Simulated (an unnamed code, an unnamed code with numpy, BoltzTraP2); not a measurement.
**Strain and the band edges of Cs3SCl (invented, antiperovskite type)**

Wanted: volume and shear deformation potentials of Cs3SCl (invented, antiperovskite type), with elastic constants from the same runs. The cell was relaxed beforehand at this level; its volume lies 24.4 % under that of the starting entry.

Program: the unnamed code. Level of theory: DFT LDA, scalar-relativistic, plane waves, PAW. Results are calculated unless marked as measured.

This is a report of a sequence of runs, with most program output left out.

## 1. Set-up

Symmetry: Pm-3m, No. 221, cubic system. Conventional cell: a = 6.394 Å, b = 6.394 Å, c = 6.394 Å, α = 90.00°, β = 90.00°, γ = 90.00°. Cl has 12 Cs at 4.52 Å nearest. S has 6 Cs at 3.20 Å nearest. Cs has 2 S at 3.20 Å and 8 Cs at 4.52 Å and 4 Cl at 4.52 Å nearest. Farther neighbours and most contacts between anions are not listed.

## 2. Tight relaxation

The runs that follow take small differences, which need a base closer to rest than an ordinary relaxation gives.

File input.yaml:

```yaml
crystal:
  lattice:
    - [6.3941028051, 0.0, 0.0]
    - [0.0, 6.3941028051, 0.0]
    - [0.0, 0.0, 6.3941028051]
  atoms:
    - { symbol: Cl, position: [0.0, 0.0, 0.0] }
    - { symbol: S, position: [0.5, 0.5, 0.5] }
    - { symbol: Cs, position: [0.5, 0.5, 0.0] }
    - { symbol: Cs, position: [0.5, 0.0, 0.5] }
    - { symbol: Cs, position: [0.0, 0.5, 0.5] }
kpoints:
  mp_grid: { grid: [4, 4, 4] }
hamiltonian:
  xc: lda
scf:
  occupations: { method: fixed }
output:
  forces: true
  stress: true
  eigenvalues: true
relax:
  adjacent_minimum: "off"
  f_tol: 0.001
  max_steps: 60
  cell: { stress_tol: 0.01 }
```

Run with:

```console
$ dft run input.yaml --threads 4 --pin off --max-ram 9216MiB --backend cpu --events-out ev --progress --plain --runs-dir out
```

Elapsed: 2.6 s, on 4 threads of Arm Neoverse V2, shared host; peak memory 0.54 GiB.

Little changed from the start: no atom moved by 0.005 Å and no cell edge by 0.1 %.

This step gave:

* free energy: -18434.0463 eV
* pressure: -0.002572 GPa
* energy per atom: -3686.8093 eV
* volume per atom: 52.28 Å³
* VBM k: 0, 0, 0
* CBM k: 0, 0, 0
* gap on the ground-state mesh: 0.8001 eV
* direct gap on the ground-state mesh: 0.8001 eV

## 3. Effective masses

The curvature is taken from levels at small steps around each extremum, in 13 directions and at two step lengths.

input.yaml, the sections that differ from step 2:

```yaml
scf:
  occupations: { method: gaussian, width: 0.01 }
  n_extra_bands: 11
output:
  eigenvalues: true
  eigenstates:
    kpoints:
      - [0.0, 0.0, 0.0]
      - [0.008141225, 0.0, 0.0]
      - [0.0, 0.008141225, 0.0]
      - [0.0, 0.0, 0.008141225]
      - [0.005756715, 0.005756715, 0.0]
      - [0.005756715, -0.005756715, 0.0]
      - [0.005756715, 0.0, 0.005756715]
      - [0.005756715, 0.0, -0.005756715]
      [... 98 more points cut here ...]
checkpoint:
  read: start.run
  write: ck
  compress: false
  write_wavefunctions: false
  write_every: 100000
# crystal, kpoints, hamiltonian: as in step 2
# relax: removed
```

Elapsed: 9.2 s, on 4 threads; peak memory 0.73 GiB; 36 s of CPU time.

This step gave:

```
gap                             : 0.8001 eV
least direct gap at the extrema : 0.8001 eV
```

Principal masses from central differences at 0.008 and 0.03 1/Å; none where several bands meet, where no mass tensor could be fitted or where the gap at the point is too small for a parabola. Band extrema:

| band | point | k1 | k2 | k3 | valleys in the zone | degeneracy | E - E_VBM (eV) | direct gap there (eV) | m1 (m_e) | m2 (m_e) | m3 (m_e) | DOS mass of one valley (m_e) | conductivity mass (m_e) | non-parabolicity (1/eV) |
| --- | --- | --- | --- | --- | --- | --- | --- | --- | --- | --- | --- | --- | --- | --- |
| conduction | Γ | 0 | 0 | 0 | 1 | 1 | 0.8001 | 0.8001 | 0.403 | 0.403 | 0.403 | 0.403 | 0.403 | - |
| valence | Γ | 0 | 0 | 0 | 1 | 3 | 0 | 0.8001 | - | - | - | - | - | - |

The refined gap is 0.800 eV, within a few meV of the value on the ground-state mesh. The valence top is threefold here, which spin–orbit coupling would split.

## 4. Strained cell: uniform, +0.5 %

Uniform scaling of the cell gives the volume potentials and the stiffness against it.

The cell differs from the one that the last finished run ended in (a 6.394 → 6.426 Å, b 6.394 → 6.426 Å, c 6.394 → 6.426 Å).

File input.yaml:

```yaml
crystal:
  lattice:
    - [6.4260733191, 0.0, 0.0]
    - [0.0, 6.4260733191, 0.0]
    - [0.0, 0.0, 6.4260733191]
  atoms:
    - { symbol: Cl, position: [0.0, 0.0, 0.0] }
    - { symbol: S, position: [0.5, 0.5, 0.5] }
    - { symbol: Cs, position: [0.5, 0.5, 0.0] }
    - { symbol: Cs, position: [0.5, 0.0, 0.5] }
    - { symbol: Cs, position: [0.0, 0.5, 0.5] }
kpoints:
  mp_grid: { grid: [4, 4, 4] }
hamiltonian:
  xc: lda
scf:
  occupations: { method: gaussian, width: 0.01 }
  n_extra_bands: 9
output:
  forces: true
  stress: true
  eigenvalues: true
  eigenstates: { kpoints: [[0.0, 0.0, 0.0], [0.0, 0.0, 0.0]] }
  write_potential: true
  volumetric_format: npy
```

Run time: 1.7 s. Hardware: 4 threads; peak memory 0.55 GiB.

From the run's Fermi level; bands 1 to 20 are filled. Levels at the listed points:

| k1 | k2 | k3 | band 18 (eV) | band 19 (eV) | band 20 (eV) | band 21 (eV) | band 22 (eV) | band 23 (eV) |
| --- | --- | --- | --- | --- | --- | --- | --- | --- |
| 0 | 0 | 0 | -0.4105 | -0.4105 | -0.4105 | 0.4103 | 1.925 | 1.925 |
| 0 | 0 | 0 | -0.4105 | -0.4105 | -0.4105 | 0.4103 | 1.925 | 1.925 |

The pressure is -0.17 GPa.

The run ends at a pressure of -0.17 GPa.

## 5. Strained cell: uniform, -0.5 %

The opposite sign, so that central differences cancel the even orders.

The cell differs from the one that the last finished run ended in (a 6.426 → 6.362 Å, b 6.426 → 6.362 Å, c 6.426 → 6.362 Å).

Changes to input.yaml since step 4:

```diff
@@ -2,5 +2,5 @@
   lattice:
-    - [6.4260733191, 0.0, 0.0]
-    - [0.0, 6.4260733191, 0.0]
-    - [0.0, 0.0, 6.4260733191]
+    - [6.3621322911, 0.0, 0.0]
+    - [0.0, 6.3621322911, 0.0]
+    - [0.0, 0.0, 6.3621322911]
   atoms:
```

Elapsed: 1.7 s, on 4 threads; peak memory 0.55 GiB.

From the run's Fermi level; bands 1 to 20 are filled. Levels at the listed points:

| k1 | k2 | k3 | band 18 (eV) | band 19 (eV) | band 20 (eV) | band 21 (eV) | band 22 (eV) | band 23 (eV) |
| --- | --- | --- | --- | --- | --- | --- | --- | --- |
| 0 | 0 | 0 | -0.3893 | -0.3893 | -0.3893 | 0.3891 | 1.882 | 1.882 |
| 0 | 0 | 0 | -0.3893 | -0.3893 | -0.3893 | 0.3891 | 1.882 | 1.882 |

The pressure is 0.18 GPa.

The run ends at a pressure of 0.18 GPa.

## 6. Strained cell: along z, +0.5 %

A stretch along z lowers the symmetry: it can split degenerate edges and shift valleys on the z axis against those on x and y.

The cell differs from the one that the last finished run ended in (a 6.362 → 6.394 Å, b 6.362 → 6.394 Å, c 6.362 → 6.426 Å).

Changes to input.yaml since step 5:

```diff
@@ -2,5 +2,5 @@
   lattice:
-    - [6.3621322911, 0.0, 0.0]
-    - [0.0, 6.3621322911, 0.0]
-    - [0.0, 0.0, 6.3621322911]
+    - [6.3941028051, 0.0, 0.0]
+    - [0.0, 6.3941028051, 0.0]
+    - [0.0, 0.0, 6.4260733191]
   atoms:
```

It took 2.6 s on 4 threads; peak memory 0.59 GiB.

From the run's Fermi level; bands 1 to 20 are filled. Levels at the listed points:

| k1 | k2 | k3 | band 18 (eV) | band 19 (eV) | band 20 (eV) | band 21 (eV) | band 22 (eV) | band 23 (eV) |
| --- | --- | --- | --- | --- | --- | --- | --- | --- |
| 0 | 0 | 0 | -0.4318 | -0.3978 | -0.3978 | 0.3977 | 1.899 | 1.912 |
| 0 | 0 | 0 | -0.4318 | -0.3978 | -0.3978 | 0.3977 | 1.899 | 1.912 |

At this level the gap is 0.80 eV on the k-mesh of the self-consistent run, which can miss the band edges.

## 7. Strained cell: along z, -0.5 %

The cell differs from the one that the last finished run ended in (c 6.426 → 6.362 Å).

Changes to input.yaml since step 6:

```diff
@@ -4,3 +4,3 @@
     - [0.0, 6.3941028051, 0.0]
-    - [0.0, 0.0, 6.4260733191]
+    - [0.0, 0.0, 6.3621322911]
   atoms:
```

Elapsed: 2.6 s, on 4 threads; peak memory 0.58 GiB.

From the run's Fermi level; bands 1 to 20 are filled. Levels at the listed points:

| k1 | k2 | k3 | band 18 (eV) | band 19 (eV) | band 20 (eV) | band 21 (eV) | band 22 (eV) | band 23 (eV) |
| --- | --- | --- | --- | --- | --- | --- | --- | --- |
| 0 | 0 | 0 | -0.4201 | -0.4201 | -0.3846 | 0.3846 | 1.879 | 1.891 |
| 0 | 0 | 0 | -0.4201 | -0.4201 | -0.3846 | 0.3846 | 1.879 | 1.891 |

The run ends at a pressure of 0.06 GPa.

## 8. Strained cell: shear along [111], +0.5 %

A shear along [111] gives the trigonal potential and C44.

The cell differs from the one that the last finished run ended in (c 6.362 → 6.394 Å, α 90.0 → 89.4°, β 90.0 → 89.4°, γ 90.0 → 89.4°).

Changes to input.yaml since step 7:

```diff
@@ -2,5 +2,5 @@
   lattice:
-    - [6.3941028051, 0.0, 0.0]
-    - [0.0, 6.3941028051, 0.0]
-    - [0.0, 0.0, 6.3621322911]
+    - [6.3941028051, 0.031970514, 0.031970514]
+    - [0.031970514, 6.3941028051, 0.031970514]
+    - [0.031970514, 0.031970514, 6.3941028051]
   atoms:
```

It took 2 s on 4 threads; peak memory 0.56 GiB; 7.2 s of CPU time.

From the run's Fermi level; bands 1 to 20 are filled. Levels at the listed points:

| k1 | k2 | k3 | band 18 (eV) | band 19 (eV) | band 20 (eV) | band 21 (eV) | band 22 (eV) | band 23 (eV) |
| --- | --- | --- | --- | --- | --- | --- | --- | --- |
| 0 | 0 | 0 | -0.4068 | -0.4068 | -0.3965 | 0.3965 | 1.9 | 1.9 |
| 0 | 0 | 0 | -0.4068 | -0.4068 | -0.3965 | 0.3965 | 1.9 | 1.9 |

The run ends at a pressure of 0.00 GPa.

## 9. Strained cell: shear along [111], -0.5 %

The same strain reversed: the difference of the two runs gives the linear term.

The cell differs from the one that the last finished run ended in (α 89.4 → 90.6°, β 89.4 → 90.6°, γ 89.4 → 90.6°).

Changes to input.yaml since step 8:

```diff
@@ -2,5 +2,5 @@
   lattice:
-    - [6.3941028051, 0.031970514, 0.031970514]
-    - [0.031970514, 6.3941028051, 0.031970514]
-    - [0.031970514, 0.031970514, 6.3941028051]
+    - [6.3941028051, -0.031970514, -0.031970514]
+    - [-0.031970514, 6.3941028051, -0.031970514]
+    - [-0.031970514, -0.031970514, 6.3941028051]
   atoms:
```

The job ended after 2 s (4 threads; peak memory 0.57 GiB).

From the run's Fermi level; bands 1 to 20 are filled. Levels at the listed points:

| k1 | k2 | k3 | band 18 (eV) | band 19 (eV) | band 20 (eV) | band 21 (eV) | band 22 (eV) | band 23 (eV) |
| --- | --- | --- | --- | --- | --- | --- | --- | --- |
| 0 | 0 | 0 | -0.4084 | -0.3983 | -0.3983 | 0.3982 | 1.902 | 1.902 |
| 0 | 0 | 0 | -0.4084 | -0.3983 | -0.3983 | 0.3982 | 1.902 | 1.902 |

The run ends at a pressure of 0.00 GPa.

## 10. Deformation potentials

Levels of different cells share no zero. Differences between bands need none; single edges are taken against the potential at the nuclei and a deep semicore band.

This step: DFT LDA, scalar-relativistic, plane waves, PAW (unnamed code with numpy post-processing).

This step gave:

```
bulk modulus                            : 11.6 GPa
conduction volume potential             : 1.074 eV, from the deepest semicore band
valence volume potential                : -0.339 eV, from the deepest semicore band
C11                                     : 33.3 GPa
C12                                     : 0.7 GPa
C44                                     : 0.9 GPa
shear deformation potential b           : -2.315 eV (Bir-Pikus, valence band at Γ)
shear deformation potential d           : 0.392 eV (Bir-Pikus, valence band at Γ)
effective acoustic potentials           : 1.07, 4.04 eV, electrons and holes, as the scattering model takes them: the volume part, with a shear part where a uniaxial potential or b and d were obtained; below cubic symmetry the r.m.s. over the strain directions that were run, each counted once
volume deformation potential of the gap : 1.413 eV, dE_gap/dlnV
pressure coefficient of the gap         : -122 meV/GPa
```

Central differences at +-0.005; hydro per unit volume strain; trig: xy = yz = xz; mean over a degenerate set; potential at the nuclei: smooth potential under a Gaussian of 0.2 Å, mean over atoms; neither reference gives absolute potentials. Deformation, by row:

| strain | band | point | kx (Å⁻¹) | ky (Å⁻¹) | kz (Å⁻¹) | dE/d(strain), from the electrostatic potential at the nuclei (eV) | the same from the deepest semicore band (eV) | lowest branch less the mean (eV) | highest branch less the mean (eV) |
| --- | --- | --- | --- | --- | --- | --- | --- | --- | --- |
| hydro | conduction | Γ | 0 | 0 | 0 | 0.584 | 1.074 | - | - |
| hydro | valence | Γ | 0 | 0 | 0 | -0.83 | -0.339 | 0 | 0 |
| zz | conduction | Γ | 0 | 0 | 0 | 0.582 | 1.255 | - | - |
| zz | valence | Γ | 0 | 0 | 0 | -0.822 | -0.149 | -4.63 | 2.315 |
| trig | conduction | Γ | 0 | 0 | 0 | 0.003 | 0.016 | - | - |
| trig | valence | Γ | 0 | 0 | 0 | 0.001 | 0.014 | -0.679 | 1.359 |

One per cent more volume, by uniform scaling, moves the gap of 0.80 eV by +14 meV.

## 11. Results

| Property | Result |
| --- | --- |
| bulk modulus | 11.6 GPa |
| conduction volume potential | 1.074 eV, from the deepest semicore band |
| valence volume potential | -0.339 eV, from the deepest semicore band |
| C11 | 33.3 GPa |
| C12 | 0.7 GPa |
| C44 | 0.9 GPa |
| shear deformation potential b | -2.315 eV (Bir-Pikus, valence band at Γ) |
| shear deformation potential d | 0.392 eV (Bir-Pikus, valence band at Γ) |
| effective acoustic potentials | 1.07, 4.04 eV, electrons and holes, as the scattering model takes them: the volume part, with a shear part where a uniaxial potential or b and d were obtained; below cubic symmetry the r.m.s. over the strain directions that were run, each counted once |
| volume deformation potential of the gap | 1.413 eV, dE_gap/dlnV |
| pressure coefficient of the gap | -122 meV/GPa |

**Reading.** The gap changes by 1.41 eV per unit of uniform volume strain, and by -122 meV per GPa of hydrostatic pressure. Uniform shrinking of the cell narrows the gap. Differences between bands need no reference. Shifts of a single edge depend on the reference, and neither one used here is absolute. Spin–orbit coupling is left out, which can shift and split bands of the heavier elements. The structure was built on a prototype and is not known to exist; its stability against other structures was not tested. A zone-centre mode is imaginary: this structure is unstable and would distort.

[Launcher and loader lines and one remark on files are left out of these logs.]

[Logs are printed without paths, hosts, clocks, repeated set-up lines and the standing remarks that a program may print on its own settings, such as how far it seeks lower states.]

[Hosts, paths, dates, database ids (printed as entryN), source tags and the programs' standing remarks are cut or masked in the printed files.]
